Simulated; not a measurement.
## Moving the knobs of a GW run on Sb2Se3 (quintuple layer)

A base run on Sb2Se3 (quintuple layer), then changed inputs.

Program: an electronic-structure code. Level of theory: G0W0 on PBE, plane waves, PAW; PAW set soft_1. Results are calculated unless marked as measured.

In doubt: GW ran without a cut-off Coulomb interaction for the vacuum (step 4), so the values of those runs are not to be relied on.

### Step 1. The starting structure

The cell holds 5 atoms: 3 Se and 2 Sb. Its edges and angles: a = 4.063 Å, b = 4.063 Å, c = 37.000 Å, α = 90.0°, β = 90.0°, γ = 120.0°. Vacuum lies along c.

The structure was relaxed with PBE. The runs that relaxed it are not among those shown. Spin-orbit coupling is left out unless a step names it. The Coulomb interaction is cut off across the vacuum.

### Step 2. The base run: 3×3×1 mesh, 292 empty bands, screening to 39 eV, PAW set soft_1 files

G0W0 replaces the xc potential by the self-energy, built once from these orbitals. Only a window of levels is corrected, while the sums run over the empty bands that the input names. This step takes PAW set soft_1 files.

The input, input.yaml:

```yaml
crystal:
  lattice:
    - [4.0634055082, 0.0, 0.0]
    - [-2.0317027541, 3.519012396, 0.0]
    - [0.0, 0.0, 37.0]
  atoms:
    - { symbol: Se, position: [0.0, 0.0, 0.5] }
    - { symbol: Sb, position: [0.3333333333, 0.6666666667, 0.5511895415] }
    - { symbol: Sb, position: [0.6666666667, 0.3333333333, 0.4488104585] }
    - { symbol: Se, position: [0.6666666667, 0.3333333333, 0.5932210228] }
    - { symbol: Se, position: [0.3333333333, 0.6666666667, 0.4067789772] }
  periodic: [true, true, false]
kpoints:
  mp_grid: { grid: [3, 3, 1] }
hamiltonian:
  xc: pbe
  pseudopotentials: { kind: paw, paw: { folder: soft_1 } }
scf:
  occupations: { method: fixed }
gw:
  n_empty_bands: 292
  ecut_chi: 39.0
  qp_bands: [v2, c2]
  qp_kpoints: band_edges
  screening: { model: contour_deformation }
```

On the command line:

```console
> dft run input.yaml --threads 4 --pin off --max-ram 17510MiB --backend cpu --events-out ev --progress --plain --runs-dir out
```

Numbers of over 12 decimals in the logs are rounded to 6 here.

What it wrote:

```text
Engine: dft, aarch64-unknown-linux-gnu
Pseudopotentials: kind: paw
Pseudopotential: Se, paw, valence charge 16, recommended cutoff 420 eV (normal), soft_1/Se.paw
Pseudopotential: Sb, paw, valence charge 15, recommended cutoff 420 eV (normal), soft_1/Sb.paw
Functional definition: PBE
  parameter kappa = 0.804
  parameter beta = 0.066725
  exchange = pbe_x(kappa = kappa, mu = beta*pi^2/3)
  correlation = pbe_c(beta = beta)
Crystal: 5 atoms, lattice volume = 529.069 Å³
Basis set: ecut = 420 eV, 10299 PW (Γ)
Bands: 47, of which v1, the nominal top of the filled ones, is band 39 counted from 1 (38 counted from 0)
Symmetry: 12 space group operations
Space group: P-3m1 (ITA 164), of the structure as read, at distance tolerance 8.1e-5 Å
k-points: 3 of 9
Non-local potential: Se, projectors of the file, l = 0: 2, l = 1: 2, l = 2: 3, l = 3: 1
Non-local potential: Sb, projectors of the file, l = 0: 2, l = 1: 2, l = 2: 2, l = 3: 1
PAW form: soft (Blöchl's): semilocal exchange-correlation on the pseudo side does not see the compensation charge
PAW one-centre angular grid: Se, 590 points (default); XC on 64 Gauss nodes
PAW one-centre angular grid: Sb, 590 points (default); XC on 64 Gauss nodes
Initial density: superposition of atomic densities (neutral atoms: chi_scale 0, normalization atom)
Initial wavefunctions: pseudopotential atomic-orbital guess
Functional: x = pbe(κ = 0.804, μ = 0.219515), c = pbe(β = 0.066725)
SCF iter   1: F=—  HF=-29378.291366 eV  |F-HF|=—  |Δ(HF+E_count)|=         —  Δρ=1.45e-2  dr2=2.73e0  ethr=3.10e-3  ⟨swp⟩=6.7  Hψ=490  notcnv=0  defer=16
preconditioner: auto → Resta (q_TF=auto, 1.983 Å⁻¹)  ε∞=1.8  [insulator: Δε(μ)=1.066 eV  Ē_g=9.399 eV  n_scr=88 (ndim 8)  ℏωp=8.5 eV  f_vac=0.719  ε∞_Penn≈1.8  vacuum switching on, ρ_ref=6.4e-3 e/Å³]
SCF iter   2: F=—  HF=-29377.952716 eV  |F-HF|=—  |Δ(HF+E_count)|=   3.39e-1  Δρ=8.29e-3  dr2=2.46e0  ethr=3.10e-3  ⟨swp⟩=4.0  Hψ=256  notcnv=0  defer=16
SCF iter   3: F=—  HF=-29377.790290 eV  |F-HF|=—  |Δ(HF+E_count)|=   1.62e-1  Δρ=5.63e-3  dr2=8.34e-1  ethr=3.10e-3  ⟨swp⟩=4.0  Hψ=199  notcnv=0  defer=15
SCF iter   4: F=—  HF=-29377.709678 eV  |F-HF|=—  |Δ(HF+E_count)|=   8.06e-2  Δρ=2.92e-3  dr2=1.09e-1  ethr=1.07e-3  ⟨swp⟩=2.0  Hψ=202  notcnv=0  defer=15
SCF iter   5: F=—  HF=-29377.700649 eV  |F-HF|=—  |Δ(HF+E_count)|=   9.03e-3  Δρ=6.93e-4  dr2=3.42e-3  ethr=1.39e-4  ⟨swp⟩=3.0  Hψ=200  notcnv=0  defer=16
SCF iter   6: F=—  HF=-29377.700731 eV  |F-HF|=—  |Δ(HF+E_count)|=   8.21e-5  Δρ=1.51e-4  dr2=1.19e-4  ethr=4.38e-6  ⟨swp⟩=3.3  Hψ=229  notcnv=0  defer=16
SCF iter   7: F=—  HF=-29377.700788 eV  |F-HF|=—  |Δ(HF+E_count)|=   5.61e-5  Δρ=3.92e-5  dr2=7.14e-6  ethr=1.52e-7  ⟨swp⟩=2.7  Hψ=211  notcnv=0  defer=16
SCF iter   8: F=—  HF=-29377.700794 eV  |F-HF|=—  |Δ(HF+E_count)|=   6.75e-6  Δρ=7.04e-6  dr2=3.65e-7  ethr=9.16e-9  ⟨swp⟩=3.0  Hψ=268  notcnv=0  defer=16
SCF iter   9: F=-29377.700794 eV  HF=-29377.700794 eV  |F-HF|=9.61e-9  |Δ(HF+E_count)|=   2.92e-8  Δρ=1.67e-6  dr2=1.63e-8  ethr=1.28e-10  ⟨swp⟩=24.3  Hψ=860  notcnv=0
SCF 1 converged in 9 iterations: F = -29377.700794 eV  dr2 = 1.63e-8
[...]
NSCF: frozen V_eff on 3 k-points
G₀W₀ screening: q 1/3
[... further progress lines ...]
NSCF: frozen V_eff on 1 k-points
SCF converged after 9 iterations
Free energy (F): -29377.700794 eV
Harris-Foulkes:  -29377.700794 eV  (|F-HF|=9.61e-9)
Internal energy: -29377.700794 eV  (E = F + TS)
E sigma→0 (E₀):  -29377.700794 eV
Fermi energy:    -5.733636 eV
--- Per-component energies (eV) ---
  E_band       = -2582.532058
  E_kinetic    = 651.339988
  E_local      = -254508.908181  (includes V_loc(G=0)·N_el)
  E_nonlocal   = -286.935699
  E_hartree    = 126640.540335
  E_xc         = -453.348805
  E_vxc        = -452.462137  (∫ρ·V_xc dr)
  E_paw        = -15470.351150  (= ΣΔE_a)
  E_vpaw       = -1266.644649  (= ΣTr[D̂ρ^β])
  E_aug_tail   = -0.000847  (compensation charges beyond the density's cutoff)
  E_ewald      = 114049.963565
  E_smearing   = -0.000000  (= −TS)
  E_closure    = -0.000000  (closes the sum)
  Σ components = -29377.700794   (vs F -29377.700794, Δ=0.00e0)
--- Band table (eV) ---
  k-point 0: bands = [... 35 lower, -6.6286, -6.6286, -6.4981, -5.8450, -4.9484, -3.9380, -3.9380, -3.1465, ... 4 higher]
  k-point 1: bands = [... 35 lower, -7.3398, -7.0748, -6.6868, -5.7336, -4.2198, -3.2603, -2.9526, -2.3860, ... 4 higher]
  k-point 2: bands = [... 35 lower, -8.2572, -7.3499, -6.0523, -6.0523, -3.6441, -2.7924, -2.7924, -1.5543, ... 4 higher]
--- G₀W₀: contour deformation, 7 samples at zero and on the imaginary axis and 1 off it, 9 q-points, 292 empty bands' worth ---
  eigenvalues of the whole cell's RPA ε∞ on this k-mesh (on a slab, of 1 + 4πα/V) = 1.2358, 6.8215, 6.8215; static W/v taken at q = 0 is 0.311692
  gw.qp_kpoints: band_edges: 3 of 3 stored k-points solved, in 1 pass; an edge of the gap read off the rows below is read off those points alone
    ik  band        ε_KS         Σx   Σc(E_QP)       V_xc       Z   E_QP_lin       E_QP  E_QP is
     0    38     -6.4981   -15.7475     1.8296   -13.9631  0.6870    -6.4523    -6.4530  root
     0    39     -5.8450   -14.8030     0.8500   -14.2480  0.7123    -5.5525    -5.5501  root
     0    40     -4.9484    -9.6007    -2.9384   -12.7670  0.7294    -4.7190    -4.7205  root
     0    41     -3.9380    -9.9233    -3.0646   -13.4243  0.7205    -3.4944    -3.5017  root
     1    38     -6.6868   -16.8782     2.3266   -14.6327  0.6940    -6.6060    -6.6058  root
     1    39     -5.7336   -15.4309     1.1835   -14.5276  0.7120    -5.4557    -5.4534  root
     1    40     -4.2198    -9.8041    -2.9275   -12.9879  0.7223    -3.9611    -3.9634  root
     1    41     -3.2603   -10.3869    -3.1259   -13.9631  0.7125    -2.8012    -2.8100  root
     2    38     -6.0523   -16.0065     1.6176   -14.6099  0.7067    -5.8330    -5.8314  root
     2    39     -6.0523   -16.0065     1.6176   -14.6099  0.7067    -5.8330    -5.8314  root
     2    40     -3.6441    -9.6959    -3.0874   -13.1097  0.7192    -3.3148    -3.3177  root
     2    41     -2.7924   -10.6154    -3.2133   -14.2347  0.6996    -2.3821    -2.3864  root
```

Wall time 29 s (4 threads of Arm Neoverse V2, shared host); peak memory 1.8 GiB.

Reading the cycles: dr2 is the Hartree energy of the density residual (eV), the measure of convergence; HF is the Harris–Foulkes estimate of the energy, which meets the free energy F at convergence.

Numbers from this step:

```yaml
bands_summed: 331
plane_waves_in_the_screening_matrix: 277
q_points_in_the_mesh: 9
g0w0_gap_on_the_mesh: 0.7329 eV
k_of_the_valence_top: 0, 0.3333, 0
k_of_the_conduction_bottom: 0, 0, 0
starting_gap_on_the_mesh: 0.7853 eV
z_at_the_valence_top: 0.7120
z_at_the_conduction_bottom: 0.7294
least_direct_g0w0_gap_on_the_computed_points: 0.8296 eV
```

The gap on the mesh goes from 0.79 eV to 0.73 eV, a correction of −0.05 eV. Between the two edge states, bare exchange in place of the xc potential would open the gap by 4.07 eV, and correlation takes back 4.12 eV.

### Step 3. Variant: taller cell

The cell differs from the one that the last finished run ended in (c 37.000 → 49.000 Å).

The input, input.yaml:

```yaml
crystal:
  lattice:
    - [4.0634055082, 0.0, 0.0]
    - [-2.0317027541, 3.519012396, 0.0]
    - [0.0, 0.0, 49.0]
  atoms:
    - { symbol: Se, position: [0.0, 0.0, 0.5] }
    - { symbol: Sb, position: [0.3333333333, 0.6666666667, 0.5386533273] }
    - { symbol: Sb, position: [0.6666666667, 0.3333333333, 0.4613466727] }
    - { symbol: Se, position: [0.6666666667, 0.3333333333, 0.5703913846] }
    - { symbol: Se, position: [0.3333333333, 0.6666666667, 0.4296086154] }
  periodic: [true, true, false]
kpoints:
  mp_grid: { grid: [3, 3, 1] }
hamiltonian:
  xc: pbe
  pseudopotentials: { kind: paw, paw: { folder: soft_1 } }
scf:
  occupations: { method: fixed }
gw:
  n_empty_bands: 387
  ecut_chi: 39.0
  qp_bands: [v2, c2]
  qp_kpoints: band_edges
  screening: { model: contour_deformation }
```

What it wrote:

```text
[...]
Crystal: 5 atoms, lattice volume = 700.660 Å³
Basis set: ecut = 420 eV, 13687 PW (Γ)
Bands: 47, of which v1, the nominal top of the filled ones, is band 39 counted from 1 (38 counted from 0)
[... 1 set-up line as in the run before ...]
[...]
k-points: 3 of 9
[...]
SCF iter   1: F=—  HF=-29378.290889 eV  |F-HF|=—  |Δ(HF+E_count)|=         —  Δρ=1.26e-2  dr2=2.71e0  ethr=3.10e-3  ⟨swp⟩=6.3  Hψ=482  notcnv=0  defer=16
[...]
SCF iter   9: F=-29377.700805 eV  HF=-29377.700805 eV  |F-HF|=4.29e-10  |Δ(HF+E_count)|=   1.65e-7  Δρ=1.36e-6  dr2=1.64e-8  ethr=1.28e-10  ⟨swp⟩=26.0  Hψ=861  notcnv=0
SCF 1 converged in 9 iterations: F = -29377.700805 eV  dr2 = 1.64e-8
[...]
NSCF: frozen V_eff on 3 k-points
G₀W₀ screening: q 1/3
[... further progress lines ...]
[...]
SCF converged after 9 iterations
Free energy (F): -29377.700805 eV
[...]
Internal energy: -29377.700805 eV  (E = F + TS)
E sigma→0 (E₀):  -29377.700805 eV
Fermi energy:    -5.733570 eV
[...]
--- Band table (eV) ---
  k-point 0: bands = [... 35 lower, -6.6285, -6.6285, -6.4980, -5.8449, -4.9483, -3.9380, -3.9380, -3.1464, ... 4 higher]
  k-point 1: bands = [... 35 lower, -7.3398, -7.0747, -6.6868, -5.7336, -4.2197, -3.2602, -2.9526, -2.3859, ... 4 higher]
  k-point 2: bands = [... 35 lower, -8.2571, -7.3498, -6.0522, -6.0522, -3.6440, -2.7924, -2.7924, -1.5543, ... 4 higher]
[...]
bands read: the sum over 426 bands ends inside a degenerate multiplet in 1 slot, whose members it reads at an even weight; the widest, k=0: bands 426 to 427 (counted from 1) at 1/2 each
[...]
0    38     -6.4980   -15.7475     1.8261   -13.9631  0.6869    -6.4558    -6.4564  root
     0    39     -5.8449   -14.8030     0.8465   -14.2479  0.7122    -5.5558    -5.5535  root
     0    40     -4.9483    -9.6007    -2.9410   -12.7670  0.7293    -4.7216    -4.7230  root
     0    41     -3.9380    -9.9233    -3.0683   -13.4243  0.7204    -3.4982    -3.5053  root
     1    38     -6.6868   -16.8782     2.3238   -14.6327  0.6940    -6.6086    -6.6084  root
     1    39     -5.7336   -15.4308     1.1801   -14.5276  0.7120    -5.4589    -5.4567  root
     1    40     -4.2197    -9.8041    -2.9303   -12.9879  0.7222    -3.9640    -3.9662  root
     1    41     -3.2602   -10.3869    -3.1295   -13.9631  0.7124    -2.8049    -2.8136  root
     2    38     -6.0522   -16.0065     1.6144   -14.6099  0.7066    -5.8361    -5.8345  root
     2    39     -6.0522   -16.0065     1.6144   -14.6099  0.7066    -5.8361    -5.8345  root
     2    40     -3.6440    -9.6959    -3.0901   -13.1097  0.7191    -3.3175    -3.3204  root
     2    41     -2.7924   -10.6154    -3.2169   -14.2347  0.6996    -2.3856    -2.3899  root
```

The job ended after 50 s (4 threads; peak memory 2.9 GiB; 3.2 min of CPU time).

The G0W0 gap on the mesh is 0.734 eV.

Against the base:

```
        setting  base  variant
    empty bands   292      387
cell height (Å)  37.0     49.0
```

```
                                    quantity  variant   base
                    starting gap on the mesh    0.785  0.785
                        G0W0 gap on the mesh    0.734  0.733
least direct G0W0 gap on the computed points    0.830  0.830
                        Z at the valence top    0.712  0.712
                  Z at the conduction bottom    0.729  0.729
```

### Step 4. Variant: repeated sheets, Coulomb interaction not cut

The cell differs from the one that the last finished run ended in (c 49.000 → 14.900 Å).

The input, input.yaml:

```yaml
crystal:
  lattice:
    - [4.0634055082, 0.0, 0.0]
    - [-2.0317027541, 3.519012396, 0.0]
    - [0.0, 0.0, 14.9]
  atoms:
    - { symbol: Se, position: [0.0, 0.0, 0.5] }
    - { symbol: Sb, position: [0.3333333333, 0.6666666667, 0.6271149689] }
    - { symbol: Sb, position: [0.6666666667, 0.3333333333, 0.3728850311] }
    - { symbol: Se, position: [0.6666666667, 0.3333333333, 0.7314884458] }
    - { symbol: Se, position: [0.3333333333, 0.6666666667, 0.2685115542] }
  periodic: [true, true, true]
kpoints:
  mp_grid: { grid: [3, 3, 1] }
hamiltonian:
  xc: pbe
  pseudopotentials: { kind: paw, paw: { folder: soft_1 } }
scf:
  occupations: { method: fixed }
gw:
  n_empty_bands: 117
  ecut_chi: 39.0
  qp_bands: [v2, c2]
  qp_kpoints: band_edges
  screening: { model: contour_deformation }
```

What it wrote:

```text
[...]
Crystal: 5 atoms, lattice volume = 213.058 Å³
Basis set: ecut = 420 eV, 4165 PW (Γ)
Bands: 47, of which v1, the nominal top of the filled ones, is band 39 counted from 1 (38 counted from 0)
[... 1 set-up line as in the run before ...]
[...]
k-points: 3 of 9
[...]
SCF iter   1: F=—  HF=-29378.285241 eV  |F-HF|=—  |Δ(HF+E_count)|=         —  Δρ=2.28e-2  dr2=2.68e0  ethr=3.10e-3  ⟨swp⟩=5.0  Hψ=445  notcnv=0  defer=15
[...]
SCF iter   9: F=-29377.700804 eV  HF=-29377.700804 eV  |F-HF|=4.67e-8  |Δ(HF+E_count)|=   7.25e-7  Δρ=4.71e-6  dr2=3.36e-8  ethr=1.28e-10  ⟨swp⟩=12.0  Hψ=719  notcnv=0
SCF 1 converged in 9 iterations: F = -29377.700804 eV  dr2 = 3.36e-8
[...]
G₀W₀ screening: q 1/3
[... further progress lines ...]
[...]
SCF converged after 9 iterations
Free energy (F): -29377.700804 eV
[...]
Internal energy: -29377.700804 eV  (E = F + TS)
E sigma→0 (E₀):  -29377.700804 eV
Fermi energy:    3.089087 eV
[...]
--- Band table (eV) ---
  k-point 0: bands = [... 35 lower, 2.1941, 2.1941, 2.3211, 2.9811, 3.8729, 4.8846, 4.8846, 5.6766, ... 4 higher]
  k-point 1: bands = [... 35 lower, 1.4829, 1.7479, 2.1358, 3.0891, 4.6035, 5.5624, 5.8703, 6.4342, ... 4 higher]
  k-point 2: bands = [... 35 lower, 0.5656, 1.4729, 2.7701, 2.7701, 5.1779, 6.0316, 6.0316, 7.2708, ... 4 higher]
[...]
0    38      2.3211   -15.8207     1.9893   -13.9368  0.6974     2.4277     2.4265  root
     0    39      2.9811   -15.1862     1.1395   -14.2727  0.7232     3.2059     3.2071  root
     0    40      3.8729    -9.2751    -3.0544   -12.7569  0.7412     4.3050     4.3004  root
     0    41      4.8846    -9.8088    -3.0895   -13.4243  0.7320     5.4196     5.4107  root
     1    38      2.1358   -17.0728     2.5327   -14.6327  0.7047     2.2283     2.2285  root
     1    39      3.0891   -15.7858     1.4700   -14.5283  0.7230     3.3005     3.3016  root
     1    40      4.6035    -9.5009    -3.0428   -12.9917  0.7334     5.0572     5.0515  root
     1    41      5.5624   -10.2030    -3.1828   -13.9633  0.7237     6.1524     6.1398  root
     2    38      2.7701   -16.3273     1.8879   -14.6080  0.7173     2.9378     2.9386  root
     2    39      2.7701   -16.3273     1.8879   -14.6080  0.7173     2.9378     2.9386  root
     2    40      5.1779    -9.4248    -3.1856   -13.1045  0.7304     5.6779     5.6720  root
     2    41      6.0316   -10.3250    -3.3238   -14.2458  0.7108     6.6360     6.6286  root
```

It took 4.7 s on 4 threads; peak memory 0.6 GiB.

Against the base:

```
        setting               base  variant
    empty bands                292      117
cell height (Å)               37.0     14.9
Coulomb cut-off  across the vacuum     none
```

```
                                    quantity  variant   base
                    starting gap on the mesh    0.784  0.785
                        G0W0 gap on the mesh    0.999  0.733
least direct G0W0 gap on the computed points    1.093  0.830
                        Z at the valence top    0.723  0.712
                  Z at the conduction bottom    0.741  0.729
```

### Step 5. What came out

```json
{
 "base": "0.73 eV, 29 s",
 "taller cell": "0.73 eV, 50 s",
 "repeated sheets, Coulomb interaction not cut": "1.00 eV, 4.7 s"
}
```

**Reading.** Taller cell: the gap moves by +0.001 eV. The variant differs from the base in empty bands and cell height together, so the change can't be laid to one of them. Repeated sheets, Coulomb interaction not cut: the gap moves by +0.27 eV and the time by a factor of 0.16; such settings are too crude to quote. The variant differs from the base in empty bands, cell height and Coulomb cut-off together, so the change can't be laid to one of them. All runs here use a coarse mesh and modest cutoffs; they test settings and are not final values. Mesh or cutoff lie under what a gap needs, so these runs test behaviour and cost; their gaps are not to be quoted. The mesh in the plane is coarse for a sheet; gap and any exciton binding can still move on denser ones. The many-body steps are scalar-relativistic: spin-orbit coupling is not in them.

[Paths, hosts, dates, memory and timing lines, banners, echoed tables and standing remarks are left out of the program output.]

[Logs are printed without paths, hosts, clocks, repeated set-up lines and the standing remarks that a program may print on its own settings, such as how far it seeks lower states.]

[Runs of the session that timed out or met a known fault of the program may be left out.]

[Cells called generated may have been cut or substituted from an entry of the Crystallography Open Database or the Materials Project.]

[Hosts, paths, dates, database ids (printed as entryN), source tags and the programs' standing remarks are cut or masked in the printed files.]
